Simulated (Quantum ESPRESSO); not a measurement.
# KCuCl2 (invented, CuAu-ordered zincblende type): band edges, effective masses and transport, part 3 of 8

Aim: where do the bands of KCuCl2 (invented, CuAu-ordered zincblende type) have their extrema, how heavy are electrons and holes, and what Seebeck coefficient follows?

Quantum ESPRESSO 7.5; DFT PBEsol, scalar-relativistic, plane waves, GBRV ultrasoft pseudopotentials.

So far, gap on the ground-state mesh (eV): step 2 (a first look on a coarse mesh) 1.15; step 3 (relaxing the structure) 1.33. The relaxed cell has a = 4.175, c = 6.209 Å (conventional setting).

## (4) Ground state

The self-consistent density of the unstrained cell, on which its band runs build.

scf.in

```
&control
   calculation = 'scf'
   prefix = 'x'
   outdir = './tmp'
   pseudo_dir = './pseudo'
   tprnfor = .true.
   tstress = .true.
/
&system
   ibrav = 0
   nat = 4
   ntyp = 3
   ecutwfc = 45.0
   ecutrho = 270.0
   occupations = 'fixed'
   nbnd = 23
/
&electrons
   conv_thr = 1.0d-12
   mixing_beta = 0.7
   electron_maxstep = 100
/
ATOMIC_SPECIES
 K      39.0983  K.upf
 Cu     63.5460  Cu.upf
 Cl     35.4500  Cl.upf
CELL_PARAMETERS angstrom
     4.175127744    0.000000000    0.000000000
     0.000000000    4.175127744    0.000000000
     0.000000000    0.000000000    6.209476945
ATOMIC_POSITIONS crystal
 K      0.000000000   0.000000000   0.000000000
 Cu     0.500000000   0.500000000   0.500000000
 Cl     0.000000000   0.500000000   0.331610212
 Cl     0.500000000   0.000000000   0.668389788
K_POINTS automatic
 6 6 4 0 0 0
```

The run is started by

```console
OMP_NUM_THREADS=1 mpirun -n 4 pw.x -nk 4 -in scf.in > scf.out
```

What it wrote:

```text
[banner, memory and clock lines left out]
Program PWSCF v.7.5

     Message from routine setup:
     using ibrav=0 with symmetry is DISCOURAGED, use correct ibrav instead

     G-vector sticks info

     bravais-lattice index     =            0
     lattice parameter (alat)  =       7.8898  a.u.
     unit-cell volume          =     730.4511 (a.u.)^3
     number of atoms/cell      =            4
     number of atomic types    =            3
     number of electrons       =        42.00
     number of Kohn-Sham states=           23
     kinetic-energy cutoff     =      45.0000  Ry
     charge density cutoff     =     270.0000  Ry
     scf convergence threshold =      1.0E-12
     mixing beta               =       0.7000
     number of iterations used =            8  plain     mixing
     Exchange-correlation= SLA  PW   PSX  PSC
                           (   1   4  10   8   0   0   0)

     celldm(1)=   7.889848  celldm(2)=   0.000000  celldm(3)=   0.000000
     celldm(4)=   0.000000  celldm(5)=   0.000000  celldm(6)=   0.000000

     crystal axes: (cart. coord. in units of alat)
               a(1) = (   1.000000   0.000000   0.000000 )
               a(2) = (   0.000000   1.000000   0.000000 )
               a(3) = (   0.000000   0.000000   1.487254 )

     reciprocal axes: (cart. coord. in units 2 pi/alat)
               b(1) = (  1.000000  0.000000  0.000000 )
               b(2) = (  0.000000  1.000000  0.000000 )
               b(3) = (  0.000000  0.000000  0.672380 )

     PseudoPot. # 1 for K  read from file:
     ./pseudo/K.upf
     Pseudo is Ultrasoft + core correction, Zval =  9.0
     Using radial grid of  841 points,  6 beta functions with:
                l(1) =   0
                l(2) =   0
                l(3) =   1
                l(4) =   1
                l(5) =   2
                l(6) =   2
     Q(r) pseudized with  6 coefficients,  rinner =    1.500   1.500   1.500
                                                       1.500   1.500

     PseudoPot. # 2 for Cu read from file:
     ./pseudo/Cu.upf
     Pseudo is Ultrasoft + core correction, Zval = 19.0
     Using radial grid of  867 points,  6 beta functions with:
                l(1) =   0
                l(2) =   0
                l(3) =   1
                l(4) =   1
                l(5) =   2
                l(6) =   2
     Q(r) pseudized with  8 coefficients,  rinner =    1.150   1.150   1.150
                                                       1.150   1.150

     PseudoPot. # 3 for Cl read from file:
     ./pseudo/Cl.upf
     Pseudo is Ultrasoft + core correction, Zval =  7.0
     Using radial grid of  909 points,  6 beta functions with:
                l(1) =   0
                l(2) =   0
                l(3) =   1
                l(4) =   1
                l(5) =   2
                l(6) =   2
     Q(r) pseudized with  8 coefficients,  rinner =    1.300   1.300   1.300
                                                       1.300   1.300

     atomic species   valence    mass     pseudopotential
     K                 9.00    39.09830     K ( 1.00)
     Cu               19.00    63.54600     Cu( 1.00)
     Cl                7.00    35.45000     Cl( 1.00)

      8 Sym. Ops. (no inversion) found

   Cartesian axes

     site n.     atom                  positions (alat units)
         1        K      tau(   1) = (   0.0000000   0.0000000   0.0000000  )
         2        Cu     tau(   2) = (   0.5000000   0.5000000   0.7436272  )
         3        Cl     tau(   3) = (   0.0000000   0.5000000   0.4931887  )
         4        Cl     tau(   4) = (   0.5000000   0.0000000   0.9940656  )

     number of k points=    30
                       cart. coord. in units 2pi/alat
        k(    1) = (   0.0000000   0.0000000   0.0000000), wk =   0.0138889
        k(    2) = (   0.0000000   0.0000000   0.1680950), wk =   0.0277778
        k(    3) = (   0.0000000   0.0000000  -0.3361900), wk =   0.0138889
        k(    4) = (   0.0000000   0.1666667   0.0000000), wk =   0.0555556
        k(    5) = (   0.0000000   0.1666667   0.1680950), wk =   0.1111111
        k(    6) = (   0.0000000   0.1666667  -0.3361900), wk =   0.0555556
        k(    7) = (   0.0000000   0.3333333   0.0000000), wk =   0.0555556
        k(    8) = (   0.0000000   0.3333333   0.1680950), wk =   0.1111111
        k(    9) = (   0.0000000   0.3333333  -0.3361900), wk =   0.0555556
        k(   10) = (   0.0000000  -0.5000000   0.0000000), wk =   0.0277778
        k(   11) = (   0.0000000  -0.5000000   0.1680950), wk =   0.0555556
        k(   12) = (   0.0000000  -0.5000000  -0.3361900), wk =   0.0277778
        k(   13) = (   0.1666667   0.1666667   0.0000000), wk =   0.0555556
        k(   14) = (   0.1666667   0.1666667   0.1680950), wk =   0.1111111
        k(   15) = (   0.1666667   0.1666667  -0.3361900), wk =   0.0555556
        k(   16) = (   0.1666667   0.3333333   0.0000000), wk =   0.1111111
[...]
k(   23) = (   0.3333333   0.3333333   0.1680950), wk =   0.1111111
        k(   24) = (   0.3333333   0.3333333  -0.3361900), wk =   0.0555556
        k(   25) = (   0.3333333  -0.5000000   0.0000000), wk =   0.0555556
        k(   26) = (   0.3333333  -0.5000000   0.1680950), wk =   0.1111111
        k(   27) = (   0.3333333  -0.5000000  -0.3361900), wk =   0.0555556
        k(   28) = (  -0.5000000  -0.5000000   0.0000000), wk =   0.0138889
        k(   29) = (  -0.5000000  -0.5000000   0.1680950), wk =   0.0277778
        k(   30) = (  -0.5000000  -0.5000000  -0.3361900), wk =   0.0138889

     Dense  grid:    54741 G-vectors     FFT dimensions: (  45,  45,  64)

     Smooth grid:    29775 G-vectors     FFT dimensions: (  36,  36,  54)

     Initial potential from superposition of free atoms

     starting charge      40.4963, renormalised to      42.0000

     negative rho (up, down):  3.156E-02 0.000E+00
     Starting wfcs are   29 randomized atomic wfcs

     per-process dynamical memory:    52.4 Mb

     Self-consistent Calculation

     iteration #  1     ecut=    45.00 Ry     beta= 0.70
     Davidson diagonalization with overlap
     ethr =  1.00E-02,  avg # of iterations =  3.5

     Threshold (ethr) on eigenvalues was too large:
     Diagonalizing with lowered threshold

     Davidson diagonalization with overlap
     ethr =  8.79E-04,  avg # of iterations =  4.8

     negative rho (up, down):  2.983E-02 0.000E+00

     total energy              =    -526.72499025 Ry
     estimated scf accuracy    <       0.72919069 Ry

     iteration #  2     ecut=    45.00 Ry     beta= 0.70
     Davidson diagonalization with overlap
[...]
iteration # 13     ecut=    45.00 Ry     beta= 0.70
     Davidson diagonalization with overlap
     ethr =  1.28E-13,  avg # of iterations = 12.0

     negative rho (up, down):  2.892E-02 0.000E+00

     total energy              =    -527.14892039 Ry
     estimated scf accuracy    <          2.7E-10 Ry

     iteration # 14     ecut=    45.00 Ry     beta= 0.70
     Davidson diagonalization with overlap
     ethr =  1.28E-13,  avg # of iterations =  4.1

     negative rho (up, down):  2.892E-02 0.000E+00

     total energy              =    -527.14892039 Ry
     estimated scf accuracy    <          2.1E-11 Ry

     iteration # 15     ecut=    45.00 Ry     beta= 0.70
     Davidson diagonalization with overlap
     ethr =  1.00E-13,  avg # of iterations =  2.0

     negative rho (up, down):  2.892E-02 0.000E+00

     End of self-consistent calculation

          k = 0.0000 0.0000 0.0000 (  3725 PWs)   bands (ev):

  -106.0167 -63.6669 -63.5842 -63.5842 -25.6534 -11.3377 -11.0408  -9.2340
    -9.2340  -8.9591  -0.2628  -0.1358  -0.1358   0.5052   1.1394   1.1394
     3.2580   3.4501   4.1949   4.1949   4.2859   5.6541   7.5904

          k = 0.0000 0.0000 0.1681 (  3729 PWs)   bands (ev):

  -106.0167 -63.6669 -63.5842 -63.5842 -25.6534 -11.4225 -10.9350  -9.2338
    -9.2338  -8.9796  -0.2030  -0.1455  -0.1455   0.3710   1.1455   1.1455
     3.2583   3.4364   4.2069   4.2069   4.2209   6.1422   7.7233

          k = 0.0000 0.0000-0.3362 (  3754 PWs)   bands (ev):

  -106.0167 -63.6669 -63.5842 -63.5842 -25.6534 -11.4806 -10.8551  -9.2337
    -9.2337  -9.0011  -0.1550  -0.1550  -0.0976   0.1941   1.1515   1.1515
     3.2586   3.4244   4.1776   4.2189   4.2189   7.0497   7.2906

          k = 0.0000 0.1667 0.0000 (  3731 PWs)   bands (ev):

  -106.0167 -63.6669 -63.5842 -63.5842 -25.6514 -11.3013 -11.0413  -9.2468
    -9.2310  -8.9792  -0.5349  -0.1152  -0.0156   0.4962   1.0519   1.1194
     3.3287   3.4141   3.8853   4.1572   4.3209   6.1562   7.9538

          k = 0.0000 0.1667 0.1681 (  3727 PWs)   bands (ev):

  -106.0167 -63.6669 -63.5842 -63.5842 -25.6514 -11.3757 -10.9518  -9.2448
    -9.2308  -8.9955  -0.5269  -0.1227  -0.0109   0.3851   1.1058   1.1221
     3.3299   3.4070   3.8829   4.1687   4.3141   6.5294   8.0131

          k = 0.0000 0.1667-0.3362 (  3734 PWs)   bands (ev):

  -106.0167 -63.6669 -63.5842 -63.5842 -25.6514 -11.4270 -10.8849  -9.2425
    -9.2307  -9.0124  -0.5195  -0.1301   0.0082   0.2739   1.1247   1.1468
     3.3311   3.4006   3.8793   4.1802   4.3141   7.2011   7.6262

          k = 0.0000 0.3333 0.0000 (  3723 PWs)   bands (ev):

  -106.0167 -63.6669 -63.5843 -63.5842 -25.6474 -11.2187 -11.0529  -9.2480
    -9.2249  -9.0415  -0.9586  -0.0720   0.1011   0.4311   1.0304   1.0777
     3.3019   3.5034   3.5625   4.0493   4.2666   7.1226   8.5047

          k = 0.0000 0.3333 0.1681 (  3738 PWs)   bands (ev):

  -106.0167 -63.6669 -63.5843 -63.5842 -25.6474 -11.2603 -11.0078  -9.2471
    -9.2248  -9.0447  -0.9518  -0.0746   0.0154   0.4029   1.0733   1.1449
     3.3060   3.5071   3.5632   4.0589   4.2774   7.1945   8.5381

          k = 0.0000 0.3333-0.3362 (  3746 PWs)   bands (ev):

[...]
3.3100   3.5108   3.5638   4.0686   4.2894   7.2380   8.6441

          k = 0.0000-0.5000 0.0000 (  3716 PWs)   bands (ev):

[...]
3.2095   3.4412   3.6347   3.9520   4.2431   7.8520   8.6576

          k = 0.0000-0.5000 0.1681 (  3732 PWs)   bands (ev):

[...]
3.2178   3.4418   3.6411   3.9592   4.2525   7.5231   8.9151

          k = 0.0000-0.5000-0.3362 (  3736 PWs)   bands (ev):

[...]
3.2261   3.4424   3.6474   3.9665   4.2630   7.2937   9.2661

          k = 0.1667 0.1667 0.0000 (  3730 PWs)   bands (ev):

[...]
3.3452   3.4102   3.7970   3.9456   4.3117   6.6211   8.3366

          k = 0.1667 0.1667 0.1681 (  3730 PWs)   bands (ev):

[...]
3.3486   3.4083   3.7902   3.9663   4.3151   6.9344   8.3396

          k = 0.1667 0.1667-0.3362 (  3732 PWs)   bands (ev):

[...]
3.3515   3.4067   3.7842   3.9851   4.3209   7.5702   7.8406

          k = 0.1667 0.3333 0.0000 (  3736 PWs)   bands (ev):

[...]
3.2937   3.4359   3.5736   3.8287   4.2075   7.5239   8.8040

          k = 0.1667 0.3333 0.1681 (  3730 PWs)   bands (ev):

[...]
k = 0.1667 0.3333-0.3362 (  3716 PWs)   bands (ev):

[...]
k = 0.1667-0.5000 0.0000 (  3730 PWs)   bands (ev):

[...]
k = 0.1667-0.5000 0.1681 (  3720 PWs)   bands (ev):

[...]
k = 0.1667-0.5000-0.3362 (  3720 PWs)   bands (ev):

[...]
k = 0.3333 0.3333 0.0000 (  3728 PWs)   bands (ev):

[...]
k = 0.3333 0.3333 0.1681 (  3708 PWs)   bands (ev):

[...]
3.2541   3.3696   3.3779   3.7766   3.9996   8.1878   9.1348

          k = 0.3333 0.3333-0.3362 (  3706 PWs)   bands (ev):

[...]
3.2624   3.3714   3.3768   3.7982   3.9729   8.5021   8.9481

          k = 0.3333-0.5000 0.0000 (  3712 PWs)   bands (ev):

[...]
3.2091   3.2490   3.3416   3.7677   3.9437   8.3247   8.6816

          k = 0.3333-0.5000 0.1681 (  3708 PWs)   bands (ev):

[...]
3.2179   3.2492   3.3404   3.7927   3.9041   8.4379   8.8884

          k = 0.3333-0.5000-0.3362 (  3696 PWs)   bands (ev):

  -106.0166 -63.6668 -63.5843 -63.5843 -25.6396 -11.0763 -11.0572  -9.2560
    -9.2215  -9.1311  -1.3581  -0.1901   0.0493   0.6144   0.6730   1.3158
     3.2276   3.2493   3.3390   3.8164   3.8647   8.6325   9.0599

          k =-0.5000-0.5000 0.0000 (  3712 PWs)   bands (ev):

  -106.0166 -63.6669 -63.5843 -63.5843 -25.6377 -11.0545 -11.0545  -9.2050
    -9.2050  -9.1970  -1.5255  -0.1831  -0.1117   0.6732   0.6732   1.5466
     3.1808   3.2086   3.2086   3.8018   3.8334   8.3216   8.6949

          k =-0.5000-0.5000 0.1681 (  3704 PWs)   bands (ev):

  -106.0166 -63.6669 -63.5843 -63.5843 -25.6376 -11.0519 -11.0519  -9.2099
    -9.2099  -9.1994  -1.4974  -0.1520  -0.0793   0.6832   0.6832   1.4017
     3.1929   3.2070   3.2070   3.7779   3.8298   8.5465   8.7843

          k =-0.5000-0.5000-0.3362 (  3680 PWs)   bands (ev):

  -106.0166 -63.6668 -63.5843 -63.5843 -25.6376 -11.0492 -11.0492  -9.2148
    -9.2148  -9.2016  -1.4677  -0.1940   0.0467   0.6932   0.6932   1.2365
     3.2054   3.2054   3.2069   3.7232   3.8559   8.8006   8.8837

     highest occupied, lowest unoccupied level (ev):     4.3209    5.6541

!    total energy              =    -527.14892039 Ry
     estimated scf accuracy    <          4.2E-13 Ry

     The total energy is the sum of the following terms:
     one-electron contribution =    -505.71912469 Ry
     hartree contribution      =     265.53667814 Ry
     xc contribution           =     -66.22079835 Ry
     ewald contribution        =    -220.74567549 Ry

     convergence has been achieved in  15 iterations

     negative rho (up, down):  2.892E-02 0.000E+00

     Forces acting on atoms (cartesian axes, Ry/au):

     atom    1 type  1   force =     0.00000000    0.00000000    0.00000000
     atom    2 type  2   force =     0.00000000    0.00000000    0.00000000
     atom    3 type  3   force =     0.00000000    0.00000000   -0.00000698
     atom    4 type  3   force =     0.00000000    0.00000000    0.00000698

     Total force =     0.000010     Total SCF correction =     0.000001

     Computing stress (Cartesian axis) and pressure

     negative rho (up, down):  2.892E-02 0.000E+00
          total   stress  (Ry/bohr**3)                   (kbar)     P=       -0.32
  -0.00000298  -0.00000000   0.00000000           -0.44       -0.00        0.00
  -0.00000000  -0.00000298   0.00000000           -0.00       -0.44        0.00
   0.00000000   0.00000000  -0.00000066            0.00        0.00       -0.10

     XML data file, charge density, pseudopotentials, collected wavefunctions
```

The job ended after 29 s (4 MPI ranks of Arm Neoverse V2, shared host; peak memory 0.13 GiB; 1.9 min of CPU time).

Numbers from this step:

```yaml
pressure: -0.03267 GPa
```

At this level the gap is 1.33 eV on the k-mesh of the self-consistent run, which can miss the band edges.

[end of part 3 of 8]

[Launcher and loader lines and one remark on files are left out of these logs.]

[Logs are printed without paths, hosts, clocks, repeated set-up lines and the standing remarks that a program may print on its own settings, such as how far it seeks lower states.]

[Hosts, paths, dates, database ids (printed as entryN), source tags and the programs' standing remarks are cut or masked in the printed files.]
